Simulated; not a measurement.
# SnCl2 monolayer (1T), mode at q = (0, 0.333, 0) of 38.6i cm⁻¹, pattern of space group no. 5: energy from the parent against largest atomic shift, fitted and tested on a withheld row

System: SnCl2 monolayer (1T), mode at q = (0, 0.333, 0) of 38.6i cm⁻¹, pattern of space group no. 5, 3 Sn and 6 Cl in the cell. Cell as run: a = 4.297, b = 11.368, c = 29.200 Å, angles 90.0, 90.0, 100.9°, 9 atoms. From the study “SnCl2 monolayer (1T): following an unstable mode”.

Method: DFT PBE, scalar-relativistic, plane waves, PAW. Settings shared by all rows: cutoff 420 eV. How so shallow a well moves with the k mesh was not tested. Each path keeps the symmetry of its pattern, so a lower phase may lie along a pattern not tried. In a sheet or slab the interpolated bending branch near Γ is rough, since the rotational sum rule isn't imposed. Spin-orbit coupling is left out, which can matter for the heavy elements here. The starting cell was built on a prototype and not taken from a measurement.

Computed values, one withheld:

```csv
largest atomic shift (Å),energy from the parent (meV/atom)
0,0.00
0.04,-0.08
0.08,-0.28
0.14,-0.45
0.22,?
0.32,10.17
```

Fit the rows given and predict the energy from the parent at largest atomic shift = 0.22 Å.

**Law.** Measured from the parent, where it is zero, the energy is expanded in even powers of the amplitude, as for a mode whose two signs are alike. In symbols, E = c2 u² + c4 u⁴ + c6 u⁶, with energy from the parent in meV/atom.

**Fit.** Least squares on 4 rows gives c2 = -53.7811, c4 = 1590.65 and c6 = -933.192.

```csv
largest atomic shift (Å),computed,fit,computed − fit
0.04,-0.08,-0.082,0.002
0.08,-0.28,-0.279,-0.001
0.14,-0.45,-0.450,0.000
0.32,10.17,10.170,0.000
```

The quadratic term is negative, so the parent is unstable along this mode; the fit's minimum lies at u = 0.131 Å, 0.459 meV/atom down.

**Prediction.** At largest atomic shift = 0.22 Å the law predicts 1.017 meV/atom. The computed value is 1.05 meV/atom, 0.033 above the prediction. The row lies between fitted rows, so this is an interpolation.

Measured cost of this study's runs, whether or not they are used above (PBE, SnCl2, cutoff 420 eV), all on 8 threads of Arm Neoverse V2, shared host:

| run | atoms | k-mesh | q-mesh | runs | wall time |
| --- | --- | --- | --- | --- | --- |
| SCF | 3 | 6×6×1 | – | 1 | 0.69 s |
| cell relaxation | 3 | 6×6×1 | – | 1 | 4.7 s |
| cell relaxation | 3 | 9×9×1 | – | 2 | 3.5 to 4.4 s each |
| SCF | 3 | 9×9×1 | – | 1 | 2.5 s |
| DFPT phonons and Raman tensors | 3 | 9×9×1 | – | 1 | 2.2 min |
| DFPT phonons | 3 | 9×9×1 | 3×3×1 | 1 | 95 s |
| SCF | 9 | 6×6×1 | – | 15 | 3.2 to 21 s each |
| cell relaxation | 9 | 6×6×1 | – | 2 | 22 to 44 s each |

[Logs are printed without paths, hosts, clocks, repeated set-up lines and the standing remarks that a program may print on its own settings, such as how far it seeks lower states.]

[Hosts, paths, dates, database ids (printed as entryN), source tags and the programs' standing remarks are cut or masked in the printed files.]
